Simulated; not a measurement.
# Scatterers in a linear Bi chain

Which defect blocks the current most, and in which spin?

Program: an electronic-structure code. Level of theory: DFT RPBE, plane waves, PAW; relaxation of a chain's period, in the first sound run; inputs show where later runs differ. Results are calculated unless marked as measured.

## 1. Starting point

The cell holds 1 atom: 1 Bi. Cell: a = 7.500 Å, b = 7.500 Å, c = 2.753 Å, α = 90.0°, β = 90.0°, γ = 90.0°. Vacuum lies along a and b. The structure's axis is c.

## 2. Relaxing the period

Band widths follow the bond lengths, so the chain is relaxed first. The atoms and the third cell vector are free; the box across stays fixed as vacuum. Moments are seeded so that a magnetic state can form if it lies lower. A Fermi-Dirac smearing is set since the result may be a metal. The pressure printed is a third of the stress's trace over the whole box, vacuum included; only the stress along the axis is relaxed.

The input, input.yaml:

```yaml
crystal:
  lattice:
    - [7.5, 0.0, 0.0]
    - [0.0, 7.5, 0.0]
    - [0.0, 0.0, 2.7528]
  atoms:
    - { symbol: Bi, position: [0.5, 0.5, 0.0], spin: 0.5 }
magnetization:
  spin_polarized: true
kpoints:
  mp_grid: { grid: [1, 1, 30] }
scf:
  occupations: { method: fermi_dirac, width: 0.05 }
hamiltonian:
  xc: rpbe
relax:
  cell: { fix: [a, b, alpha, beta, gamma] }
  max_steps: 60
```

Started as:

```console
$ dft run input.yaml --threads 4 --pin off --max-ram 8192MiB --backend cpu --events-out ev --progress --plain --runs-dir out
```

Numbers of over 12 decimals in the logs are rounded to 6 here.

The program printed:

```text
Engine: dft, x86_64-unknown-linux-gnu
Pseudopotentials: kind: paw
Pseudopotential: Bi, paw, valence charge 15, recommended cutoff 420 eV (normal), Bi.paw
Functional definition: RPBE
  parameter kappa = 0.804
  parameter beta = 0.066725
  exchange = rpbe_x(kappa = kappa, mu = beta*pi^2/3)
  correlation = pbe_c(beta = beta)
Crystal: 1 atoms, lattice volume = 154.845 Å³
Basis set: ecut = 420 eV, 3089 PW (Γ), exchange–correlation on 108×108×40 points (8 copies of the dense FFT grid, shifted against one another)
Bands: 12, of which v1, the nominal top of the filled ones, is band 8 counted from 1 (7 counted from 0)
Symmetry: 16 space group operations
Space group: P4/mmm (ITA 123), of the structure as read, at distance tolerance 5.4e-5 Å
Magnetic group: BNS 123.339 (UNI 999), of the structure as read, at distance tolerance 5.4e-5 Å
k-points: 16 of 30
Non-local potential: Bi, projectors of the file, l = 0: 2, l = 1: 2, l = 2: 2, l = 3: 2
PAW form: soft (Blöchl's): semilocal exchange-correlation on the pseudo side does not see the compensation charge
PAW frozen core: Bi, regenerated for the run's functional, and the local potential with it (the file was generated under x = pbe(κ = 0.804, μ = 0.219515), c = pbe(β = 0.066725))
PAW one-centre angular grid: Bi, 590 points (default); XC on 64 Gauss nodes
Initial density: superposition of atomic densities (neutral atoms: chi_scale 0, normalization atom)
Starting moments: Σ|m| = 0.5 μB on 1 of 1 site
Initial wavefunctions: pseudopotential atomic-orbital guess
Functional: x = rpbe, c = pbe(β = 0.066725)
iter 1 solved again at ethr=5.52e-4 eV; its pass at ethr=3.10e-3 eV (dr2=8.28e-2 eV) is discarded
SCF iter   1: F=—  HF=-12411.066979 eV  |F-HF|=—  |Δ(HF+E_count)|=         —  Δρ=8.97e-3 (↑8.97e-3 ↓8.40e-3)  dr2=8.51e-2  dr2_m=9.76e-2  M=0.020 μB ∫|m|=0.022 μB  β_m=0.30  ethr=5.52e-4  ⟨swp⟩=1.2  Hψ=3271  notcnv=0
preconditioner: auto → none  [insulator: Δε(μ)=0.245 eV  Ē_g=7.134 eV  σ=0.050 eV  W_gap=0.84  n_scr=12 (ndim 8)  ℏωp=5.6 eV  f_vac=0.612  D(μ)=0.42/eV (n_scr^D=0)  ε∞_Penn≈1.6]
SCF iter   2: F=—  HF=-12411.058016 eV  |F-HF|=—  |Δ(HF+E_count)|=   8.96e-3  Δρ=6.30e-3 (↑6.30e-3 ↓5.82e-3)  dr2=3.05e-2  dr2_m=4.85e-2  M=0.013 μB ∫|m|=0.015 μB  β_m=0.30  ethr=5.52e-4  ⟨swp⟩=2.0  Hψ=506  notcnv=0
SCF iter   3: F=—  HF=-12411.054605 eV  |F-HF|=—  |Δ(HF+E_count)|=   3.41e-3  Δρ=4.20e-3 (↑4.20e-3 ↓4.07e-3)  dr2=6.69e-4  dr2_m=2.41e-2  M=0.009 μB ∫|m|=0.011 μB  β_m=0.30  ethr=2.04e-4  ⟨swp⟩=2.7  Hψ=642  notcnv=0
SCF iter   4: F=—  HF=-12411.058450 eV  |F-HF|=—  |Δ(HF+E_count)|=   3.85e-3  Δρ=2.95e-3 (↑2.87e-3 ↓2.95e-3)  dr2=8.02e-5  dr2_m=1.20e-2  M=0.006 μB ∫|m|=0.008 μB  β_m=0.30  ethr=4.46e-6  ⟨swp⟩=2.2  Hψ=737  notcnv=0
SCF iter   5: F=—  HF=-12411.060299 eV  |F-HF|=—  |Δ(HF+E_count)|=   1.85e-3  Δρ=2.08e-3 (↑2.02e-3 ↓2.08e-3)  dr2=1.38e-5  dr2_m=5.95e-3  M=0.004 μB ∫|m|=0.005 μB  β_m=0.30  ethr=5.35e-7  ⟨swp⟩=2.0  Hψ=569  notcnv=0
SCF iter   6: F=—  HF=-12411.061214 eV  |F-HF|=—  |Δ(HF+E_count)|=   9.15e-4  Δρ=1.44e-3 (↑1.44e-3 ↓1.44e-3)  dr2=2.61e-7  dr2_m=2.95e-3  M=0.003 μB ∫|m|=0.004 μB  β_m=0.30  ethr=9.21e-8  ⟨swp⟩=2.3  Hψ=666  notcnv=0
SCF iter   7: F=—  HF=-12411.061672 eV  |F-HF|=—  |Δ(HF+E_count)|=   4.58e-4  Δρ=1.02e-3 (↑1.02e-3 ↓1.01e-3)  dr2=7.43e-8  dr2_m=1.46e-3  M=0.002 μB ∫|m|=0.003 μB  β_m=0.30  ethr=1.74e-9  ⟨swp⟩=3.1  Hψ=701  notcnv=0
Mixer restart at iter 7: flushing history
spin-set hold released at iteration 7 (site moments contracting): the magnetisation degrees of freedom join the quasi-Newton model from the next iteration; the mixer history was flushed
SCF iter   8: F=—  HF=-12411.061902 eV  |F-HF|=—  |Δ(HF+E_count)|=   2.31e-4  Δρ=7.16e-4 (↑7.16e-4 ↓7.15e-4)  dr2=3.51e-8  dr2_m=7.26e-4  M=0.002 μB ∫|m|=0.002 μB  β_m=0.65  ethr=4.96e-10  ⟨swp⟩=3.2  Hψ=717  notcnv=0
SCF iter   9: F=—  HF=-12411.062137 eV  |F-HF|=—  |Δ(HF+E_count)|=   2.35e-4  Δρ=9.00e-6 (↑9.00e-6 ↓8.93e-6)  dr2=8.71e-10  dr2_m=1.14e-7  M=0.000 μB ∫|m|=0.000 μB  β_m=0.82  ethr=2.34e-10  ⟨swp⟩=4.9  Hψ=940  notcnv=0
SCF iter  10: F=—  HF=-12411.062167 eV  |F-HF|=—  |Δ(HF+E_count)|=   3.00e-5  Δρ=2.95e-6 (↑2.95e-6 ↓2.70e-6)  dr2=2.08e-10  dr2_m=1.13e-8  M=0.000 μB ∫|m|=0.000 μB  β_m=0.91  ethr=5.81e-12  ⟨swp⟩=4.9  Hψ=1135  notcnv=0
SCF iter  11: F=—  HF=-12411.062167 eV  |F-HF|=—  |Δ(HF+E_count)|=   2.78e-8  Δρ=2.65e-7 (↑2.10e-7 ↓2.65e-7)  dr2=1.67e-10  dr2_m=3.22e-11  M=0.000 μB ∫|m|=0.000 μB  β_m=0.85  ethr=1.38e-12  ⟨swp⟩=4.2  Hψ=1082  notcnv=0
SCF iter  12: F=-12411.062167 eV  HF=-12411.062167 eV  |F-HF|=5.46e-12  |Δ(HF+E_count)|=  9.28e-11  Δρ=7.32e-8 (↑6.87e-8 ↓7.32e-8)  dr2=1.68e-11  dr2_m=4.22e-12  M=0.000 μB ∫|m|=0.000 μB  ethr=1.11e-12  ⟨swp⟩=2.5  Hψ=778  notcnv=0
WARN: the starting moments were not kept: the SCF closed with an absolute magnetisation of 2.1e-6 μB, where they sum to 0.5 μB in size (1 site). That is at most 0.1 of that sum. Measured as dr2_m measures the in/out step, that magnetisation stands 4.5e-13 eV from none, at or under the dr2_threshold of 1.0e-7 eV: it is no larger than a step whose dr2_m would equal this threshold. The system may hold no moment; this SC [...]
SCF 1 converged in 12 iterations: F = -12411.062167 eV  dr2 = 1.68e-11
  greatest PAW one-centre occupation: 0.987 electrons in one spin orbital (limit 2), on the Bi atom at site 0 (counted from 0), in its partial waves of l = 2
relax step   1: F+E_penalty+E_count = -12411.06216749 eV  Δ(F+E_penalty+E_count) = +0.000e0 eV  max|allowed force component| = 0.000e0 eV/Å  Δτ_max = 0.0000 Å  P = +1.318 GPa  Ω = 154.845 Å³  fix = [a, b, alpha, beta, gamma]  reactions: a +0.279, b +0.279 GPa  (12 SCF iters, dr2 threshold 1.00e-7 eV, accepted)
Crystal: 1 atoms, lattice volume = 162.394 Å³
Basis set: ecut = 420 eV, 3185 PW (Γ), exchange–correlation on 108×108×40 points (8 copies of the dense FFT grid, shifted against one another)
Initial density: handed on by an earlier stage of this run
Starting moments: Σ|m| = 0.5 μB on 1 of 1 site; this step starts from the density that it was given
Initial wavefunctions: those handed on with the density
iter 1 solved again at ethr=4.02e-5 eV; its pass at ethr=3.10e-3 eV (dr2=6.03e-3 eV) is discarded
SCF iter   1: F=—  HF=-12411.130391 eV  |F-HF|=—  |Δ(HF+E_count)|=         —  Δρ=8.22e-4 (↑6.03e-4 ↓8.22e-4)  dr2=6.12e-3  dr2_m=1.64e-4  M=-0.003 μB ∫|m|=0.004 μB  β_m=0.30  ethr=4.02e-5  ⟨swp⟩=1.8  Hψ=3429  notcnv=0
[...]
the starting moments were not kept: the SCF closed with an absolute magnetisation of 2.2e-6 μB, where they sum to 0.5 μB in size (1 site). That is at most 0.1 of that sum. Measured as dr2_m measures the in/out step, that magnetisation stands 8.4e-13 eV from none, at or under the dr2_threshold of 4.6e-8 eV: it is no larger than a step whose dr2_m would equal this threshold.
SCF 3 converged in 5 iterations: F = -12411.128347 eV  dr2 = 2.51e-12
relax step   3: F+E_penalty+E_count = -12411.12834743 eV  Δ(F+E_penalty+E_count) = -1.888e-4 eV  max|allowed force component| = 0.000e0 eV/Å  Δτ_max = 0.0000 Å  P = +0.169 GPa  Ω = 162.104 Å³  energy of the carried Pulay correction = -4.244e-4 eV  fix = [a, b, alpha, beta, gamma]  reactions: a +0.280, b +0.280 GPa  (5 SCF iters, dr2 threshold 4.61e-8 eV, accepted)
[...]
relax step   4: F+E_penalty+E_count = -12411.12838759 eV  Δ(F+E_penalty+E_count) = -4.016e-5 eV  max|allowed force component| = 0.000e0 eV/Å  Δτ_max = 0.0000 Å  P = +0.186 GPa  Ω = 161.933 Å³  energy of the carried Pulay correction = -4.145e-4 eV  fix = [a, b, alpha, beta, gamma]  reactions: a +0.280, b +0.280 GPa  (5 SCF iters, dr2 threshold 7.16e-9 eV, accepted)
Initial wavefunctions: pseudopotential atomic-orbital guess (no wavefunctions were taken with the density)
iter 1 solved again at ethr=1.96e-7 eV; its pass at ethr=3.10e-3 eV (dr2=2.94e-5 eV) is discarded
SCF iter   1: F=—  HF=-12411.126451 eV  |F-HF|=—  |Δ(HF+E_count)|=         —  Δρ=9.59e-5 (↑9.59e-5 ↓9.59e-5)  dr2=1.59e-6  dr2_m=1.04e-11  M=0.000 μB ∫|m|=0.000 μB  β_m=0.30  ethr=1.96e-7  ⟨swp⟩=3.8  Hψ=3861  notcnv=0
preconditioner: auto → none  [insulator: Δε(μ)=0.239 eV  Ē_g=6.756 eV  σ=0.050 eV  W_gap=0.83  n_scr=12 (ndim 8)  ℏωp=5.4 eV  f_vac=0.629  D(μ)=0.68/eV (n_scr^D=4)  ε∞_Penn≈1.6]
SCF iter   2: F=—  HF=-12411.128049 eV  |F-HF|=—  |Δ(HF+E_count)|=   1.60e-3  Δρ=6.70e-5 (↑6.70e-5 ↓6.70e-5)  dr2=7.49e-7  dr2_m=8.62e-12  M=0.000 μB ∫|m|=0.000 μB  β_m=0.62  ethr=1.06e-8  ⟨swp⟩=2.6  Hψ=600  notcnv=0
SCF iter   3: F=—  HF=-12411.128897 eV  |F-HF|=—  |Δ(HF+E_count)|=   8.48e-4  Δρ=4.02e-6 (↑4.02e-6 ↓4.02e-6)  dr2=7.42e-8  dr2_m=3.08e-13  M=0.000 μB ∫|m|=0.000 μB  β_m=0.54  ethr=5.00e-9  ⟨swp⟩=3.1  Hψ=670  notcnv=0
SCF iter   4: F=—  HF=-12411.128898 eV  |F-HF|=—  |Δ(HF+E_count)|=   1.37e-6  Δρ=2.02e-6 (↑2.02e-6 ↓2.02e-6)  dr2=2.49e-8  dr2_m=1.58e-13  M=0.000 μB ∫|m|=0.000 μB  β_m=0.77  ethr=4.94e-10  ⟨swp⟩=2.0  Hψ=452  notcnv=0
SCF iter   5: F=—  HF=-12411.128896 eV  |F-HF|=—  |Δ(HF+E_count)|=   1.55e-6  Δρ=4.14e-7 (↑4.14e-7 ↓4.07e-7)  dr2=1.24e-9  dr2_m=4.53e-14  M=0.000 μB ∫|m|=0.000 μB  β_m=0.71  ethr=1.66e-10  ⟨swp⟩=2.0  Hψ=470  notcnv=0
SCF iter   6: F=—  HF=-12411.128897 eV  |F-HF|=—  |Δ(HF+E_count)|=   2.10e-7  Δρ=5.93e-8 (↑5.67e-8 ↓5.93e-8)  dr2=2.13e-11  dr2_m=7.68e-15  M=0.000 μB ∫|m|=0.000 μB  β_m=0.75  ethr=8.25e-12  ⟨swp⟩=2.0  Hψ=630  notcnv=0
SCF iter   7: F=—  HF=-12411.128664 eV  |F-HF|=—  |Δ(HF+E_count)|=   2.33e-4  Δρ=6.29e-7 (↑6.29e-7 ↓6.29e-7)  dr2=9.47e-9  dr2_m=2.71e-16  M=0.000 μB ∫|m|=0.000 μB  β_m=0.75  ethr=1.00e-12  ⟨swp⟩=9.6  Hψ=2144  notcnv=0
SCF iter   8: F=—  HF=-12411.128664 eV  |F-HF|=—  |Δ(HF+E_count)|=  5.35e-10  Δρ=6.22e-7 (↑6.22e-7 ↓6.22e-7)  dr2=9.24e-9  dr2_m=2.03e-16  M=0.000 μB ∫|m|=0.000 μB  β_m=0.57  ethr=1.00e-12  ⟨swp⟩=2.0  Hψ=470  notcnv=0
SCF iter   9: F=—  HF=-12411.128664 eV  |F-HF|=—  |Δ(HF+E_count)|=   8.01e-9  Δρ=4.94e-7 (↑4.94e-7 ↓4.94e-7)  dr2=5.71e-9  dr2_m=1.27e-16  M=0.000 μB ∫|m|=0.000 μB  β_m=0.79  ethr=1.00e-12  ⟨swp⟩=2.0  Hψ=470  notcnv=0
SCF iter  10: F=—  HF=-12411.128664 eV  |F-HF|=—  |Δ(HF+E_count)|=   1.28e-8  Δρ=1.34e-7 (↑1.34e-7 ↓1.33e-7)  dr2=4.02e-10  dr2_m=3.89e-17  M=-0.000 μB ∫|m|=0.000 μB  β_m=0.80  ethr=1.00e-12  ⟨swp⟩=3.2  Hψ=712  notcnv=0
SCF iter  11: F=—  HF=-12411.128664 eV  |F-HF|=—  |Δ(HF+E_count)|=  8.55e-10  Δρ=4.47e-8 (↑4.47e-8 ↓4.46e-8)  dr2=4.62e-11  dr2_m=8.55e-18  M=-0.000 μB ∫|m|=0.000 μB  β_m=0.90  ethr=1.00e-12  ⟨swp⟩=2.0  Hψ=470  notcnv=0
SCF iter  12: F=-12411.128664 eV  HF=-12411.128664 eV  |F-HF|=7.28e-12  |Δ(HF+E_count)|=  9.82e-11  Δρ=1.11e-8 (↑1.11e-8 ↓1.11e-8)  dr2=2.86e-12  dr2_m=9.86e-19  M=-0.000 μB ∫|m|=0.000 μB  ethr=1.00e-12  ⟨swp⟩=4.9  Hψ=1565  notcnv=0
the starting moments were not kept: the SCF closed with an absolute magnetisation of 1.0e-9 μB, where they sum to 0.5 μB in size (1 site). That is at most 0.1 of that sum. Measured as dr2_m measures the in/out step, that magnetisation stands 1.4e-19 eV from none, at or under the dr2_threshold of 1.0e-11 eV: it is no larger than a step whose dr2_m would equal this threshold.
SCF 5 converged in 12 iterations: F = -12411.128664 eV  dr2 = 2.86e-12
relax step   5: F+E_penalty+E_count = -12411.12866355 eV  Δ(F+E_penalty+E_count) = -2.760e-4 eV  max|allowed force component| = 0.000e0 eV/Å  Δτ_max = 0.0000 Å  P = +0.183 GPa  Ω = 161.933 Å³  fix = [a, b, alpha, beta, gamma]  reactions: a +0.279, b +0.279 GPa  stress off target by 9.43e-3 GPa on what of the cell is left free  SCF on the basis re-selected at this cell (its energy is not comparable with the rows above)  (12 SCF iters)
basis re-selected at this cell: Δ(F+E_penalty+E_count) = -2.760e-4 eV, ΔP = -0.003 GPa vs the last step (what re-selecting the basis moved, of the pressure what is left beyond the Pulay correction that the steps carried, after the strain that the cell walked since its last selection, with what the two solves' SCF thresholds leave and, on support functions, any second-order correction that the steps lacked; it is no measure of the basis error at this ecutwfc). This SCF's stress stands 9.43e-3 GPa from its target on what of the cell is left free (relax.cell.stress_tol is 5.00e-2 GPa) and its largest allowed force component is 0.00e0 eV/Å (relax.f_tol is 1.00e-2 eV/Å): [rest of the remark cut]
SCF converged after 12 iterations
Magnetization: -0.0000 μB (7.5000 up, 7.5000 down)
Absolute magnetization: 0.0000 μB (∫|ρ↑−ρ↓|, with the PAW one-centre terms)
Spin contamination: 0.0000 ħ² per cell (⟨S²⟩ above its minimum at these occupations)
Per-site moments (μB) at R_I (Å): [(-3.303044042824864e-10, 1.187507)]
Free energy (F): -12411.128664 eV
Harris-Foulkes:  -12411.128664 eV  (|F-HF|=7.28e-12)
Internal energy: -12411.121940 eV  (E = F + TS)
E sigma→0 (E₀):  -12411.125302 eV
Entropy (-TS):   -0.006724 eV (-6.724 meV/atom)
Fermi energy:    -1.341692 eV
--- Per-component energies (eV) ---
  E_band       = -271.087929
  E_kinetic    = 301.276640
  E_local      = -3126.113155  (includes V_loc(G=0)·N_el)
  E_nonlocal   = 559.095831
  E_hartree    = 1211.196767
  E_xc         = -150.017681
  E_vxc        = -141.913190  (∫ρ·V_xc dr)
  E_paw        = -10678.858131  (= ΣΔE_a)
  E_vpaw       = -285.827084  (= ΣTr[D̂ρ^β])
  E_aug_tail   = -0.000414  (compensation charges beyond the density's cutoff)
  E_ewald      = -527.759690
  E_core_change = 0.057892  (= ΣΔE_core)
  E_smearing   = -0.006724  (= −TS)
  E_closure    = -0.000000  (closes the sum)
  Σ components = -12411.128664   (vs F -12411.128664, Δ=0.00e0)
--- Forces (eV/Å), atoms counted from 1 ---
  atom   1  Bi     0.00000000     0.00000000     0.00000000
  max |Σ_I F_I| component: 3.79e-29 eV/Å
--- Stress (GPa, compression-positive) ---
        0.279112       0.000000       0.000000
        0.000000       0.279112       0.000000
        0.000000       0.000000      -0.009433
  P = ⅓ Tr σ = 0.1829 GPa (1.829 kbar)
--- Relaxed structure (4 steps of the walk, 4 accepted, 1 SCFs on fresh bases) ---
  F+E_penalty+E_count = -12411.12866355 eV   max|allowed force component| = 0.000e0 eV/Å   (the final SCF, on the basis selected at the relaxed cell)
  cell:  # Å, volume = 161.9328 Å³
    - [7.5, 0.0, 0.0]
    - [0.0, 7.5, 0.0]
    - [0.0, 0.0, 2.878806]
  atoms:
    - { symbol: Bi, position: [0.5, 0.5, 0.0] }
```

Wall time 6.8 s (4 threads of Intel Xeon Platinum 8375C at 2.90GHz (Ice Lake), shared host); peak memory 0.48 GiB; 20 s of CPU time.

The steps of the relaxation:

```
step  energy less that of the first step (eV)  largest force component (eV/Å)  pressure (GPa)  volume (Å³)
   1                                   0.0000                          0.0000            1.32       154.84
   2                                  -0.0660                          0.0000            0.14       162.39
   3                                  -0.0662                          0.0000            0.17       162.10
   4                                  -0.0662                          0.0000            0.19       161.93
  5*                                  -0.0665                          0.0000            0.18       161.93
```

Relaxation steps marked * repeat the geometry before them on a plane-wave basis chosen anew for their cell, so energy and pressure can jump there.

```
cell as run  before  after  change
      c (Å)   2.753  2.879  +4.6 %
```

The relaxed structure:

```xyz
1
Lattice="7.5000 0.0000 0.0000 0.0000 7.5000 0.0000 0.0000 0.0000 2.8788" Properties=species:S:1:pos:R:3
Bi    3.7500    3.7500    0.0000
```

Numbers from this step:

| Item | Value |
| --- | --- |
| energy at zero smearing | -12411.1253 eV |
| cell length along the wire | 2.879 Å |

The cell's length comes to 2.879 Å with no moment.

[end of part 1 of 6]

[Logs are printed without paths, hosts, clocks, repeated set-up lines and the standing remarks that a program may print on its own settings, such as how far it seeks lower states.]

[Hosts, paths, dates, database ids (printed as entryN), source tags and the programs' standing remarks are cut or masked in the printed files.]
